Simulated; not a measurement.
## MgSnO3 (model cell, started as cubic perovskite with Sn in the octahedra): from the cell to its phonons

Aim: the vibrations of MgSnO3 (model cell, started as cubic perovskite with Sn in the octahedra), their spectra, and whether the structure is stable.

Main program and level: unnamed code; DFT PBEsol, scalar-relativistic, plane waves, PAW; PAW set soft_1.

This is a report of a sequence of runs, with most program output left out.

The structure was built from a prototype and need not be the compound's stable phase.

## (1) Starting point

The structure is cubic, space group Pm-3m (No. 221). The conventional cell has a = 4.096 Å, b = 4.096 Å, c = 4.096 Å, α = 90.00°, β = 90.00°, γ = 90.00°. Nearest to Mg lie 12 O at 2.90 Å. Sn has 6 O at 2.05 Å nearest. Nearest to O lie 2 Sn at 2.05 Å. Farther neighbours and most contacts between anions are not listed.

## (2) Coarse relaxation

The start is far from rest, so a relaxation with loose tolerances brings it close first.

Input file input.yaml:

```yaml
crystal:
  lattice:
    - [4.0964, 0.0, 0.0]
    - [0.0, 4.0964, 0.0]
    - [0.0, 0.0, 4.0964]
  atoms:
    - { symbol: Mg, position: [0.0, 0.0, 0.0] }
    - { symbol: Sn, position: [0.5, 0.5, 0.5] }
    - { symbol: O, position: [0.5, 0.5, 0.0] }
    - { symbol: O, position: [0.5, 0.0, 0.5] }
    - { symbol: O, position: [0.0, 0.5, 0.5] }
kpoints:
  mp_grid: { grid: [6, 6, 6] }
hamiltonian:
  xc: pbesol
  pseudopotentials: { kind: paw, paw: { folder: soft_1 }, xc_functional: pbe }
scf:
  occupations: { method: gaussian, width: 0.1 }
output:
  forces: true
  stress: true
  eigenvalues: true
relax:
  adjacent_minimum: "off"
  f_tol: 0.05
  max_steps: 80
  cell: { stress_tol: 0.5 }
```

Started as:

```console
> dft run input.yaml --threads 8 --pin off --max-ram 16384MiB --backend cpu --events-out ev --progress --plain --runs-dir out
```

Run time: 2.1 s. Hardware: 8 threads of Arm Neoverse V2, shared host; peak memory 0.4 GiB.

Step by step:

| step | energy less that of the first step (eV) | largest force component (eV/Å) | pressure (GPa) | volume (Å³) |
| --- | --- | --- | --- | --- |
| 1 | 0.0000 | 0.0000 | -11.29 | 68.74 |
| 2 | -0.2123 | 0.0000 | 1.13 | 62.99 |
| 3 | -0.2127 | 0.0000 | -0.16 | 63.47 |
| 4* | -0.2058 | 0.0000 | -0.39 | 63.47 |

Relaxation steps marked * repeat the geometry before them on a plane-wave basis chosen anew for their cell, so energy and pressure can jump there.

Forces are held to the 48 operations that the run works with; a distortion that breaks them can't arise in this run.

| conventional cell, symmetrised | before | after | change |
| --- | --- | --- | --- |
| a (Å) | 4.096 | 3.989 | -2.6 % |
| b (Å) | 4.096 | 3.989 | -2.6 % |
| c (Å) | 4.096 | 3.989 | -2.6 % |
| volume (Å³/atom) | 13.75 | 12.69 | -7.7 % |

Final coordinates:

```xyz
5
Lattice="3.9890 0.0000 0.0000 0.0000 3.9890 0.0000 0.0000 0.0000 3.9890" Properties=species:S:1:pos:R:3 pbc="T T T"
Mg    0.0000    0.0000    0.0000
Sn    1.9945    1.9945    1.9945
O     1.9945    1.9945    0.0000
O     1.9945    0.0000    1.9945
O     0.0000    1.9945    1.9945
```

Numbers from this step:

- pressure: -0.3861 GPa
- gap on the k-mesh: 0.9612 eV
- volume per atom: 12.69 Å³
- direct gap on mesh: 2.078 eV

In this step the volume went from 13.75 to 12.69 Å³/atom.

## (3) Bringing the structure to rest

The cell and atoms are relaxed, since residual forces and stress would shift the frequencies.

input.yaml: that of step 2 with these lines changed.

```diff
@@ -2,5 +2,5 @@
   lattice:
-    - [4.0964, 0.0, 0.0]
-    - [0.0, 4.0964, 0.0]
-    - [0.0, 0.0, 4.0964]
+    - [3.9889542722, 0.0, 0.0]
+    - [0.0, 3.9889542722, 0.0]
+    - [0.0, 0.0, 3.9889542722]
   atoms:
@@ -17,3 +17,3 @@
 scf:
-  occupations: { method: gaussian, width: 0.1 }
+  occupations: { method: gaussian, width: 0.02 }
 output:
@@ -22,6 +22,10 @@
   eigenvalues: true
+  write_density: true
+  write_potential: true
+  elf: true
+  volumetric_format: npy
 relax:
   adjacent_minimum: "off"
-  f_tol: 0.05
+  f_tol: 0.005
   max_steps: 80
-  cell: { stress_tol: 0.5 }
+  cell: { stress_tol: 0.05 }
```

Elapsed: 1.9 s, on 8 threads; peak memory 0.39 GiB; 9.2 s of CPU time.

Little changed from the start: no atom moved by 0.005 Å and no cell edge by 0.1 %.

This step gave:

| Item | Value |
| --- | --- |
| pressure | -0.002695 GPa |
| gap on the k-mesh | 0.9735 eV |
| volume per atom | 12.66 Å³ |
| direct gap on mesh | 2.094 eV |

ELF in the ac plane at fractional y = 0.500, with atoms of Sn and O within 0.2 Å of it. It is the smooth field of the valence electrons, not physical close to the nuclei.

Ten even steps from '_' (0.00) to '@' (0.81), each cell a mean:
```
____..==%%@@%%**%%@@##--____
..____::**@@@@@@@@%%++..____
==--....::++******==::....--
%%##==....::::::::::..::++##
@@@@##--::::......::::==%%@@
##@@@@==::..______..::**@@%%
==##@@++::________..::**@@**
**%%@@==::________..::**@@%%
@@@@%%--::..____..::::++@@@@
@@%%++::..::::::::::..::**%%
++==....::--==++==--....::==
::..__..++%%@@@@@@##==..__..
____..==%%@@%%##@@@@##--____
____::++@@@@**==##@@%%==..__
```
Columns run along a (4.0 Å), rows up along c (4.0 Å). Atoms in or near the plane, at fractional coordinates: Sn at (0.50, 0.50), O at (0.50, 0.00), O at (0.00, 0.50).

Valence density in the ac plane at fractional y = 0.500, with atoms of Sn and O within 0.2 Å of it. It is the smooth field of the valence electrons, not physical close to the nuclei.

Ten even steps from '_' (0 e/Å³) to '@' (12 e/Å³), each cell a mean:
```
__________..--++--..________
____________..::..__________
____________________________
____________________________
....______..::::::________..
==::..____::++##++::____..--
**==..__..==%%@@##::____::++
++--..____--**%%++::____..--
::..______..--==::..______..
______________..____________
____________________________
____________......__________
__________..--==::..________
__________::++**==..________
```
Columns run along a (4.0 Å), rows up along c (4.0 Å). Atoms in or near the plane, at fractional coordinates: Sn at (0.50, 0.50), O at (0.50, 0.00), O at (0.00, 0.50).

Electrostatic potential energy in the ac plane at fractional y = 0.500, with atoms of Sn and O within 0.2 Å of it. With pseudopotentials it is smooth inside the atoms' cores, unlike the true potential.

Ten even steps from '_' (-32 eV) to '@' (13 eV), each cell a mean:
```
@@@@@@@@@@==____..++@@@@@@@@
@@@@@@@@@@##--::==%%@@@@@@@@
@@@@@@@@@@%%##**##%%@@@@@@@@
@@@@@@@@%%**==--==**%%@@@@@@
==**%%%%++----------**%%%%++
__..++##----##@@##--==##==..
____==**--++@@@@@@----**::__
__..++**--==%%@@##--==##--__
--==####++::==++----**%%##==
%%@@@@%%##++------++%%@@@@@@
@@@@@@@@%%##****##%%@@@@@@@@
@@@@@@@@@@##++==++%%@@@@@@@@
@@@@@@@@@@==..__..**@@@@@@@@
@@@@@@@@%%--______==@@@@@@@@
```
Columns run along a (4.0 Å; values clipped at the 3rd and 97th percentile), rows up along c (4.0 Å). Atoms in or near the plane, at fractional coordinates: Sn at (0.50, 0.50), O at (0.50, 0.00), O at (0.00, 0.50).

In this step the volume went from 12.69 to 12.66 Å³/atom.

## (4) Relaxing to small forces for the phonons, k-mesh 8×8×8

Phonons need a cell at rest on their own settings, so the relaxation is repeated with tight tolerances on forces and stress, using the mesh and the filling of the phonon run that follows.

Input file input.yaml:

```yaml
crystal:
  lattice:
    - [3.9858775945, 0.0, 0.0]
    - [0.0, 3.9858775945, 0.0]
    - [0.0, 0.0, 3.9858775945]
  atoms:
    - { symbol: Mg, position: [0.0, 0.0, 0.0] }
    - { symbol: Sn, position: [0.5, 0.5, 0.5] }
    - { symbol: O, position: [0.5, 0.5, 0.0] }
    - { symbol: O, position: [0.5, 0.0, 0.5] }
    - { symbol: O, position: [0.0, 0.5, 0.5] }
kpoints:
  mp_grid: { grid: [8, 8, 8] }
hamiltonian:
  xc: pbesol
  pseudopotentials: { kind: paw, paw: { folder: soft_1 }, xc_functional: pbe }
scf:
  occupations: { method: fixed }
output:
  forces: true
  stress: true
  eigenvalues: true
relax:
  adjacent_minimum: "off"
  f_tol: 0.001
  max_steps: 60
  cell: { stress_tol: 0.01 }
```

Run time: 1.6 s. Hardware: 8 threads; peak memory 0.42 GiB; 9.4 s of CPU time.

Little changed from the start: no atom moved by 0.005 Å and no cell edge by 0.1 %.

This step gave:

| Property | Result |
| --- | --- |
| pressure | 6.02e-5 GPa |
| gap on the k-mesh | 0.9736 eV |

The forces vanish by symmetry and the pressure is 0.000 GPa, within the tolerances set. The cell now holds 12.66 Å³/atom.

## (5) A first phonon run

The phonons are first tried on the mesh that the gap suggested.

input.yaml: that of step 4 with these lines changed.

```diff
@@ -19,9 +19,6 @@
 output:
-  forces: true
-  stress: true
   eigenvalues: true
-relax:
-  adjacent_minimum: "off"
-  f_tol: 0.001
-  max_steps: 60
-  cell: { stress_tol: 0.01 }
+phonons:
+  method: dfpt
+  dielectric: true
+  rigid_motions: translations
```

Wall time 37 s (8 threads); peak memory 1.3 GiB.

This step gave:

```yaml
sum_rule_residual_before_enforcement: 1.25e-4 eV/Å²
miss_of_the_charge_sum_rule: 0.004468 e
estimated_error_of_the_dielectric_tensor: 0.01322
estimated_error_of_the_born_charges: 0.01892 e
point_group: m-3m
highest_optical_mode_at_the_zone_centre_no_lo_to_term: 777.9 cm⁻¹
lowest_optical_zone_centre_mode: -249.3 cm⁻¹
mean_high_frequency_dielectric_constant: 4.292
largest_born_charge_third_of_the_trace: 3.969 e
top_of_the_zone_centre_spectrum_with_the_field: 858.5 cm⁻¹
```

The highest optical mode at Γ without the field comes at 777.9 cm⁻¹, but the log warns of the mesh: “the force constants stand on the 8×8×8 k-mesh, whose period is 13.32 times the interband length at k = (0.0000, 0.0000, 0.0000), direct gap 2.094 eV, under 14: take them and everything formed from them as unconverged”.

## (6) Tight relaxation, k-mesh 12×12×12

The k mesh is raised to 12×12×12 since a zone-centre run on the first mesh warned that it was too coarse for the force constants, and the cell is relaxed again on it.

input.yaml, the sections that differ from step 5:

```yaml
kpoints:
  mp_grid: { grid: [12, 12, 12] }
output:
  forces: true
  stress: true
  eigenvalues: true
  write_density: true
  write_potential: true
  elf: true
  volumetric_format: npy
relax:
  adjacent_minimum: "off"
  f_tol: 0.001
  max_steps: 60
  cell: { stress_tol: 0.01 }
# crystal, hamiltonian, scf: as in step 5
# phonons: removed
```

It took 3.3 s on 8 threads; peak memory 0.47 GiB; 22 s of CPU time.

Little changed from the start: no atom moved by 0.005 Å and no cell edge by 0.1 %.

Numbers from this step:

| Quantity | Value |
| --- | --- |
| pressure | 6.22e-4 GPa |

The forces vanish by symmetry and the pressure is 0.001 GPa, within the tolerances set. The cell now holds 12.66 Å³/atom.

## (7) Linear response at the zone centre

The zone centre comes first: it holds the modes that light can see, as far as symmetry allows. The response to a homogeneous field gives the Born charges and the dielectric tensor.

input.yaml, the sections that differ from step 6:

```yaml
output:
  eigenvalues: true
phonons:
  method: dfpt
  dielectric: true
  rigid_motions: translations
# crystal, kpoints, hamiltonian, scf: as in step 6
# relax: removed
```

The job ended after 1.7 min (8 threads; peak memory 3.2 GiB; 13 min of CPU time).

This step gave:

| Quantity | Value |
| --- | --- |
| sum-rule residual before enforcement | 1.29e-4 eV/Å² |
| miss of the charge sum rule | 0.003833 e |
| estimated error of the dielectric tensor | 0.01258 |
| estimated error of the Born charges | 0.01591 e |

Without the LO-TO term. Patterns of degenerate modes are one choice out of their space. Modes at Γ, with each element's share of the kinetic energy (negative means imaginary):

| mode | frequency (cm⁻¹) | symmetry | Mg % | Sn % | O % |
| --- | --- | --- | --- | --- | --- |
| 1 | -249.3 | T1u | 63 | 0 | 37 |
| 2 | -249.3 | T1u | 63 | 0 | 37 |
| 3 | -249.3 | T1u | 63 | 0 | 37 |
| 4 | -189.0 | T2u | 0 | 0 | 100 |
| 5 | -189.0 | T2u | 0 | 0 | 100 |
| 6 | -189.0 | T2u | 0 | 0 | 100 |
| 7 | 0.0 | acoustic | 13 | 62 | 25 |
| 8 | 0.0 | acoustic | 13 | 62 | 25 |
| 9 | 0.0 | acoustic | 13 | 62 | 25 |
| 10 | 230.3 | T1u | 24 | 31 | 45 |
| 11 | 230.3 | T1u | 24 | 31 | 45 |
| 12 | 230.3 | T1u | 24 | 31 | 45 |
| 13 | 777.9 | T1u | 0 | 7 | 93 |
| 14 | 777.9 | T1u | 0 | 7 | 93 |
| 15 | 777.9 | T1u | 0 | 7 | 93 |

Displacements in mode 3 (-249.3 cm⁻¹), the largest set to 1:
```
Mg1 -0.09  0.20  1.00
Sn2  0.00  0.00 -0.01
O3   0.06 -0.13 -0.13
O4   0.06 -0.03 -0.66
O5   0.01 -0.13 -0.66
```

Displacements in mode 13 (777.9 cm⁻¹), the largest set to 1:
```
Mg1  0.00 -0.02  0.00
Sn2  0.00 -0.10 -0.01
O3   0.00 -0.11  0.09
O4   0.00  1.00 -0.01
O5   0.00 -0.11 -0.01
```

Optical modes at the zone centre, without and with the macroscopic field of the longitudinal modes; each column is sorted by frequency, so a row need not hold one and the same mode. Modes with and without the field, by row:

| rank among optical modes | no field (cm⁻¹) | q along (1, 0, 0) (cm⁻¹) |
| --- | --- | --- |
| 1 | -249.3 | -249.3 |
| 2 | -249.3 | -249.3 |
| 3 | -249.3 | -189 |
| 4 | -189 | -189 |
| 5 | -189 | -189 |
| 6 | -189 | 129.8 |
| 7 | 230.3 | 230.3 |
| 8 | 230.3 | 230.3 |
| 9 | 230.3 | 315.6 |
| 10 | 777.9 | 777.9 |
| 11 | 777.9 | 777.9 |
| 12 | 777.9 | 858.5 |

Born charge (rows field, columns displacement) (e), principal values of the symmetric part by kind of site:

| atom | atoms with these values | low | middle | high | mean |
| --- | --- | --- | --- | --- | --- |
| Mg1 | 1 | 2.66 | 2.66 | 2.66 | 2.66 |
| Sn2 | 1 | 3.97 | 3.97 | 3.97 | 3.97 |
| O3 | 3 | -3.15 | -1.74 | -1.74 | -2.21 |

In full for O3:

```
-1.74  0.00  0.00
 0.00 -1.74  0.00
 0.00  0.00 -3.15
```

High-frequency dielectric tensor:

```
4.29 0.00 0.00
0.00 4.29 0.00
0.00 0.00 4.29
```

Transverse modes; imaginary modes are left out. Lines of the infrared spectrum (strongest = 100):

| position (cm⁻¹) | label | relative intensity |
| --- | --- | --- |
| 230 | T1u | 17 |
| 778 | T1u | 100 |

Before it was imposed, the acoustic sum rule was missed by 1.3e-4 eV/Å² and the charge sum rule by 0.0038 e. Small misses are needed for a sound result but don't prove that mesh and cutoff are converged. Against the first mesh the highest mode moved by +0.0 cm⁻¹. The lowest optical mode is imaginary, 249.3i cm⁻¹, so the energy falls along it.

(Continued in part 2 of 2.)

[Logs are printed without paths, hosts, clocks, repeated set-up lines and the standing remarks that a program may print on its own settings, such as how far it seeks lower states.]

[Hosts, paths, dates, database ids (printed as entryN), source tags and the programs' standing remarks are cut or masked in the printed files.]
